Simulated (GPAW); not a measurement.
# Collinear magnetic orders of 1 ML Fe on Rh(001), 3 substrate layers with GPAW

Aim: find out whether 1 ML Fe on Rh(001), 3 substrate layers carries moments, and which collinear order costs least.

Calculated with GPAW 26.7.0; PBE; plane waves with GPAW's PAW setups, scalar-relativistic.

### 1. Starting point

The cell holds 4 atoms: 3 Rh and 1 Fe. Cell: a = 2.684 Å, b = 2.684 Å, c = 19.576 Å, α = 90.0°, β = 90.0°, γ = 90.0°. pseudomorphic film on the substrate's lattice, hard-sphere layer spacings, unrelaxed, 14 A of vacuum. Vacuum lies along c.

Coordinates:

```
Rh Fe
1.0
     2.68397    0.00000    0.00000
     0.00000    2.68397    0.00000
     0.00000    0.00000   19.57572
Rh Fe
3 1
Direct
  0.00000 0.00000 0.35759
  0.50000 0.50000 0.45454
  0.00000 0.00000 0.55148
  0.50000 0.50000 0.64241
```

### 2. Run 1 (ferro +)

The parallel start comes first: it fits the smallest cell, keeps the most symmetry and shows whether parallel moments form.

File order1.py:

```python
import json
import numpy as np
from ase import Atoms
from ase.parallel import paropen, parprint
from gpaw import GPAW

atoms = Atoms(['Rh', 'Rh', 'Rh', 'Fe'],
    cell=[[2.683965, 0.0, 0.0],
         [0.0, 2.683965, 0.0],
         [0.0, 0.0, 19.575722]],
    scaled_positions=[[0.0, 0.0, 0.357586],
         [0.5, 0.5, 0.454535],
         [0.0, 0.0, 0.551484],
         [0.5, 0.5, 0.642414]],
    pbc=True,
    magmoms=[0.0, 0.0, 0.0, 2.8])
atoms.calc = GPAW(mode={'name': 'pw', 'ecut': 500},
    xc='PBE',
    kpts={'size': (12, 12, 1), 'gamma': True},
    occupations={'name': 'fermi-dirac', 'width': 0.05},
    convergence={'density': 1e-05, 'energy': 1e-05},
    maxiter=250,
    symmetry={'tolerance': 1e-4},
    txt='order1.txt')
e = atoms.get_potential_energy(force_consistent=True)
res = {'free_energy': e, 'energy_sigma0': atoms.get_potential_energy(), 'fermi_energy': atoms.calc.get_fermi_level()}
res['moments'] = atoms.get_magnetic_moments().tolist()
res['total'] = atoms.get_magnetic_moment()
parprint('site moments (muB):', np.round(res['moments'], 3))
parprint(f"total moment: {res['total']:.3f} muB")
parprint(f'free energy: {e:.6f} eV')
atoms.calc.write('order1.gpw')
with paropen('results.json', 'w') as f:
    json.dump(res, f)
```

Started as:

```sh
$ OMP_NUM_THREADS=1 mpirun -n 4 gpaw python order1.py > order1.log
```

Numbers of over 12 decimals in the logs are rounded to 6 here.

The program printed:

```text
site moments (muB): [ 0.075 -0.087  0.191  2.916]
total moment: 3.219 muB
free energy: -28.786148 eV

--- order1.txt ---
Input parameters:
  mode=PW(ecut=500),
  convergence={'density': 1e-05, 'energy': 1e-05},
  kpts=MonkhorstPack(size=(12, 12, 1), gamma=True),
  maxiter=250,
  occupations=Occupations(name='fermi-dirac', width=0.05),
  symmetry=Symmetry(tolerance=0.0001),
  xc=XC(name='PBE')

Diagonalizing LCAO Hamiltonian
Converting LCAO to pw mode
   .------.
  /|      |
 * |      |
 | |      |
 | |      |
 | |      |
 | |      |
 | |      |
 | |      |
 | |      |
 | | Fe   |
 | |      |
 | |      |
 Rh|      |
 | | Rh   |
 | |      |
 | |      |
 Rh|      |
 | |      |
 | |      |
 | |      |
 | |      |
 | |      |
 | |      |
 | .------.
 |/      /
 *------*

Atoms  # Å, Bohr magnetons
|   | symbol |        x |        y |         z |    initial magnetic moments |
|---|--------|----------|----------|-----------|-----------------------------|
| 0 |     Rh | 0.000000 | 0.000000 |  7.000004 | ( 0.0000,  0.0000,  0.0000) |
| 1 |     Rh | 1.341983 | 1.341983 |  8.897851 | ( 0.0000,  0.0000,  0.0000) |
| 2 |     Rh | 0.000000 | 0.000000 | 10.795697 | ( 0.0000,  0.0000,  0.0000) |
| 3 |     Fe | 1.341983 | 1.341983 | 12.575718 | ( 0.0000,  0.0000,  2.8000) |

Unit cell  # Å
| periodic |        x |        y |         z |   lengths |    angles |
|----------|----------|----------|-----------|-----------|-----------|
|      yes | 2.683965 | 0.000000 |  0.000000 |  2.683965 | 90.000000 |
|      yes | 0.000000 | 2.683965 |  0.000000 |  2.683965 | 90.000000 |
|      yes | 0.000000 | 0.000000 | 19.575722 | 19.575722 | 90.000000 |

Number of symmetries: 8

BZ-sampling:
  Number of BZ points: 144
  Number of IBZ points: 28

  Monkhorst-Pack size: [12, 12, 1]
  Monkhorst-Pack shift: [0.041667, 0.041667, 0.0]

K-points  # in reciprocal-cell coordinates
|     |                                coordinates |     weight |
|-----|--------------------------------------------|------------|
|   0 | ( -0.00000000,  -0.00000000,   0.00000000) | 0.00694444 |
|   1 | (  0.08333333,  -0.00000000,   0.00000000) | 0.02777778 |
|   2 | (  0.08333333,   0.08333333,   0.00000000) | 0.02777778 |
|   3 | (  0.16666667,  -0.00000000,   0.00000000) | 0.02777778 |
|   4 | (  0.16666667,   0.08333333,   0.00000000) | 0.05555556 |
|   5 | (  0.16666667,   0.16666667,   0.00000000) | 0.02777778 |
|   6 | (  0.25000000,  -0.00000000,   0.00000000) | 0.02777778 |
|   7 | (  0.25000000,   0.08333333,   0.00000000) | 0.05555556 |
|   8 | (  0.25000000,   0.16666667,   0.00000000) | 0.05555556 |
|   9 | (  0.25000000,   0.25000000,   0.00000000) | 0.02777778 |
| ... |                                            |            |
|  27 | (  0.50000000,   0.50000000,   0.00000000) | 0.00694444 |

Plane wave coefficients: 3617
Cutoff: 500.0 eV

Spin-components: 2 (collinear spins)
Bands:           38
Projectors:      24
Spin-degeneracy: 1
Datatype:        complex128

Parallelization:
  kpt:    4
  domain: 1
  band:   1

Density:
  Valence electrons: 53.0
  Components: 2
  Grid points: [ 14  14 105]
  Charge: 0.0  # |e|

Potential:
  Grid points: [ 14  14 105]

species:
  Rh:
    name:    Rhodium
    Z:       45.0
    valence: 15
    core:    30
    charge:  0.0  # [|e|]
    compensation charges:
      type: gauss
      rc: 0.38  # [Å]
      lmax: 2
    cutoffs:
      filter: 2.48  # [Å]
      core: 2.35  # [Å]
    projectors
    | kind |    occ | energy [eV] | rcut [Å] |
    |------|--------|-------------|----------|
    |   5s |  1.000 |      -4.297 |    1.270 |
    |   4p |  6.000 |     -50.429 |    1.381 |
    |   5p |  0.000 |      -0.852 |    1.381 |
    |   4d |  8.000 |      -5.942 |    1.244 |
    |    s |        |      22.915 |    1.270 |
    |    d |        |      21.270 |    1.244 |

    Using partial waves for Rh as LCAO basis

  Fe:
    name:    Iron
    Z:       26.0
    valence: 8
    core:    18
    charge:  0.0  # [|e|]
    compensation charges:
      type: gauss
      rc: 0.33  # [Å]
      lmax: 2
    cutoffs:
      filter: 2.06  # [Å]
      core: 2.67  # [Å]
    projectors
    | kind |    occ | energy [eV] | rcut [Å] |
    |------|--------|-------------|----------|
    |   4s |  2.000 |      -5.291 |    1.164 |
    |   4p |  0.000 |      -1.326 |    1.058 |
    |   3d |  6.000 |      -7.505 |    1.058 |
    |    s |        |      21.920 |    1.164 |
    |    p |        |      25.885 |    1.058 |
    |    d |        |      19.706 |    1.058 |

    Using partial waves for Fe as LCAO basis

Reference energy: -425023.395600  # eV

eigensolver:
  PPCG
  Converge bands: occupied
  niter=2

density mixing:
  MSR1-Mixer
  Pratt-step length: 0.05
  Maximum mixing coefficient: 0.75
  Old densities: 10
  SVD Regularization: 0.005
  Good broyden scale: 1.0
  Trust region scale: 1.0
  Backstep threshold: 4.0
  History deletion threshold: 6.0
  Fourier metric: weight=20.0, sigma=0.015

occupation numbers:
  Fermi-Dirac:
    width: 0.0500  # eV

poisson solver:
  ecut: 4000.0  # eV

xc functional:
  name: PBE with 2 nearest neighbor stencil

convergence criteria:
- Maximum integral of absolute [dens]ity change: 1e-05 electrons / valence electron
- Maximum [total energy] change in last 3 cyles: 1e-05 eV / valence electron
- Maximum integral of absolute [eigenst]ate change: 4e-08 eV^2 / valence electron
maximum number of iterations: 250

SCF iterations
|iter     |      energy | eigst |  dens |  magmom |
|---------|-------------|-------|-------|---------|
|iter:   1|       0s |  -33.939301 | +0.21 |       |  +2.8036|
|iter:   2|       2s |  -57.781088 | -0.58 | -0.71 |  +2.7147|
|iter:   3|       5s |  -30.707915 | -0.92 | -0.56 |  +2.7203|
|iter:   4|       8s |  -30.459301 | -1.96 | -1.05 |  +2.7275|
|iter:   5|      10s |  -29.641277 | -2.13 | -0.97 |  +2.6813|
|iter:   6|      13s |  -29.442494 | -2.01 | -1.16 |  +2.6644|
|iter:   7|      16s |  -28.887517 | -1.85 | -1.17 |  +2.6391|
|iter:   8|      18s |  -28.723254 | -2.19 | -1.34 |  +2.6437|
|iter:   9|      21s |  -28.730300 | -2.50 | -1.51 |  +2.6617|
|iter:  10|      24s |  -28.687088 | -3.36 | -1.50 |  +2.6802|
|iter:  11|      26s |  -28.704159 | -3.09 | -1.68 |  +2.7362|
|iter:  12|      29s |  -28.731273 | -3.32 | -1.76 |  +2.7298|
|iter:  13|      32s |  -28.730659 | -3.01 | -1.71 |  +2.8341|
|iter:  14|      34s |  -28.840462 | -2.92 | -2.04 |  +2.9528|
|iter:  15|      37s |  -28.780191 | -2.90 | -1.51 |  +3.0795|
|iter:  16|      40s |  -28.762860 | -3.41 | -1.94 |  +3.1648|
|iter:  17|      42s |  -28.766116 | -3.65 | -2.34 |  +3.2085|
|iter:  18|      45s |  -28.761848 | -3.94 | -2.30 |  +3.2053|
|iter:  19|      48s |  -28.760923 | -5.02 | -2.60 |  +3.2100|
|iter:  20|      50s |  -28.760970 | -5.67 | -3.35 |  +3.2104|
|iter:  21|      53s |  -28.760963c| -6.23 | -3.63 |  +3.2123|
|iter:  22|      56s |  -28.760990c| -6.68 | -3.95 |  +3.2144|
|iter:  23|      58s |  -28.760974c| -6.87 | -3.79 |  +3.2161|
|iter:  24|      61s |  -28.760984c| -7.43c| -4.30 |  +3.2173|
|iter:  25|      64s |  -28.760984c| -7.70c| -4.24 |  +3.2179|
|iter:  26|      66s |  -28.760978c| -7.97c| -4.38 |  +3.2183|
|iter:  27|      68s |  -28.760983c| -7.62c| -4.25 |  +3.2186|
|iter:  28|      69s |  -28.760980c| -7.65c| -4.83 |  +3.2187|
|iter:  29|      70s |  -28.760983c| -7.80c| -4.50 |  +3.2187|
|iter:  30|      71s |  -28.760982c| -8.65c| -5.21c|  +3.2188|

Converged in 30 steps
Energy contributions relative to reference atoms: (reference = -425023.395600)

Energy contributions:
  Kinetic:          -1.024332
  Coulomb:          -4.694870
  Zero:             -0.206128
  External:          0.000000
  Xc:              -22.810487
  Entropy:          -0.050331
  Spinorbit:         0.000000
  ----------------------------
  Free energy:     -28.786148
  Extrapolated:    -28.760982

dipole moment: (-16.141743, -16.141743, 0.051614)  # |e|*Ang

Total magnetic moment: (0.000000, 0.000000, 3.218804)

Local magnetic moments
|        x |        y |         z |
|----------|----------|-----------|
| 0.000000 | 0.000000 |  0.074841 |  # Rh   0
| 0.000000 | 0.000000 | -0.087452 |  # Rh   1
| 0.000000 | 0.000000 |  0.190511 |  # Rh   2
| 0.000000 | 0.000000 |  2.916344 |  # Fe   3

Fermi level: 1.455
Eigenvalues  # (at kpt = [-0.000, -0.000, 0.000])
| band index |      eig [eV] | occ [0-1] |      eig [eV] | occ [0-1] |
|------------|---------------|-----------|---------------|-----------|
|          0 |       -45.417 |     1.000 |       -45.390 |     1.000 |
|        ... |               |           |               |           |
|         18 |        -1.278 |     1.000 |         0.040 |     1.000 |
|         19 |        -0.937 |     1.000 |         0.329 |     1.000 |
|         20 |        -0.558 |     1.000 |         0.335 |     1.000 |
|         21 |        -0.558 |     1.000 |         0.335 |     1.000 |
|         22 |        -0.217 |     1.000 |         0.443 |     1.000 |
|         23 |         0.087 |     1.000 |         0.796 |     1.000 |
|         24 |         0.243 |     1.000 |         1.526 |     0.193 |
|         25 |         0.709 |     1.000 |         1.738 |     0.003 |
|         26 |         0.709 |     1.000 |         1.794 |     0.001 |
|         27 |         0.842 |     1.000 |         1.794 |     0.001 |
|         28 |         1.504 |     0.272 |         2.064 |     0.000 |
|         29 |         2.004 |     0.000 |         2.233 |     0.000 |
|         30 |         2.022 |     0.000 |         2.822 |     0.000 |
|         31 |         2.036 |     0.000 |         2.822 |     0.000 |
|         32 |         2.036 |     0.000 |         3.322 |     0.000 |
|         33 |         3.663 |     0.000 |         3.847 |     0.000 |
|        ... |               |           |               |           |
|         37 |         9.377 |     0.000 |         9.471 |     0.000 |

No gap
No difference between direct/indirect transitions
```

It took 78 s on 4 MPI ranks of Arm Neoverse V1, shared host; peak memory 0.96 GiB.

Spin moment in the augmentation sphere by atom:

```
atom  spin moment in the augmentation sphere (μB)
 Rh1                                         0.07
 Rh2                                        -0.09
 Rh3                                         0.19
 Fe4                                         2.92
```

Read from the output:

* magnetization: 3.219 μB
* final state: ferromagnetic

After 30 cycles the largest moment stands at 2.92 μB.

(Part 1 of 2 ends here.)

[Logs and program files are shortened in this print: banners, set-up blocks, solver, clock and traceback lines can be left out without a mark of their own.]

[Logs are printed without paths, hosts, clocks, repeated set-up lines and the standing remarks that a program may print on its own settings, such as how far it seeks lower states.]

[Hosts, paths, dates, database ids (printed as entryN), source tags and the programs' standing remarks are cut or masked in the printed files.]

[Where a cell is said to come from a database of computed structures, the database is the Materials Project.]
